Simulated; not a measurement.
# SiGe2 (model cell, started as antifluorite), mode at q = (0, 0.25, 0.25) of 30.0i cm⁻¹, pattern of space group no. 92: energy from the parent against largest atomic shift, fitted and tested on a withheld row

System: SiGe2 (model cell, started as antifluorite), mode at q = (0, 0.25, 0.25) of 30.0i cm⁻¹, pattern of space group no. 92, 4 Si and 8 Ge in the cell. Cell as run: a = 4.327, b = 4.327, c = 12.239 Å, angles 90.0, 90.0, 90.0°, 12 atoms. From the study “SiGe2 (model cell, started as antifluorite): following an unstable mode”.

Method: DFT PBEsol, scalar-relativistic, plane waves, PAW. Settings shared by all rows: cutoff 420 eV, Methfessel-Paxton occupations, smearing width 0.15 eV. Of the 4 patterns followed to their end from this parent, this one ends 47.2 meV/atom above the lowest, Pnma. Another end point lies within 1 meV/atom; how such a difference moves with mesh and cutoff was not tested. Each path keeps the symmetry of its pattern, so a lower phase may lie along a pattern not tried. The starting cell was built on a prototype and not taken from a measurement, so the phase need not exist.

The table, with one value held back:

| largest atomic shift (Å) | energy from the parent (meV/atom) |
| --- | --- |
| 0 | 0.00 |
| 0.04 | -0.09 |
| 0.08 | ? |
| 0.14 | -0.93 |
| 0.22 | -1.91 |
| 0.32 | -2.73 |
| 0.45 | -0.92 |
| 0.6 | 8.68 |

**Question.** Choose a law, fit it, and give the withheld energy from the parent (largest atomic shift = 0.08 Å).

**Law.** Measured from the parent, where it is zero, the energy is expanded in even powers of the amplitude, as for a mode whose two signs are alike. In symbols, E = c2 u² + c4 u⁴ + c6 u⁶, with energy from the parent in meV/atom.

**Fit.** Least squares on 6 rows gives c2 = -52.2129, c4 = 265.388 and c6 = -148.266.

```csv
largest atomic shift (Å),computed,fit,computed − fit
0.04,-0.09,-0.083,-0.007
0.14,-0.93,-0.923,-0.007
0.22,-1.91,-1.922,0.012
0.32,-2.73,-2.723,-0.007
0.45,-0.92,-0.922,0.002
0.6,8.68,8.680,0.000
```

The quadratic term is negative, so the parent is unstable along this mode; the fit's minimum lies at u = 0.329 Å, 2.73 meV/atom down.

**Prediction.** At largest atomic shift = 0.08 Å the law predicts -0.323 meV/atom. The computed value is -0.34 meV/atom, 0.017 below the prediction. The row lies between fitted rows, so this is an interpolation. The miss is 2.3 times the rms residual of the fit, 0.007.

Wall times in the study that this comes from, which may hold more runs than are used here (PBEsol, SiGe2, cutoff 420 eV), all on 4 threads of Arm Neoverse V2, shared host:

| run | atoms | k-mesh | q-mesh | runs | wall time |
| --- | --- | --- | --- | --- | --- |
| SCF | 3 | 6×6×6 | – | 1 | 0.88 s |
| cell relaxation | 3 | 10×10×10 | – | 2 | 1.5 to 3.9 s each |
| cell relaxation | 3 | 12×12×12 | – | 1 | 2.8 s |
| SCF | 3 | 12×12×12 | – | 1 | 1.4 s |
| DFPT phonons | 3 | 12×12×12 | – | 1 | 11 s |
| DFPT phonons | 3 | 12×12×12 | 4×4×4 | 1 | 6.1 min |
| SCF | 12 | 8×6×4 | – | 9 | 5.2 to 13 s each |
| cell relaxation | 12 | 8×6×4 | – | 1 | 4.4 min |
| SCF | 12 | 8×8×4 | – | 17 | 7.5 to 14 s each |
| cell relaxation | 12 | 8×8×4 | – | 1 | 3.1 min |

[Logs are printed without paths, hosts, clocks, repeated set-up lines and the standing remarks that a program may print on its own settings, such as how far it seeks lower states.]

[Hosts, paths, dates, database ids (printed as entryN), source tags and the programs' standing remarks are cut or masked in the printed files.]
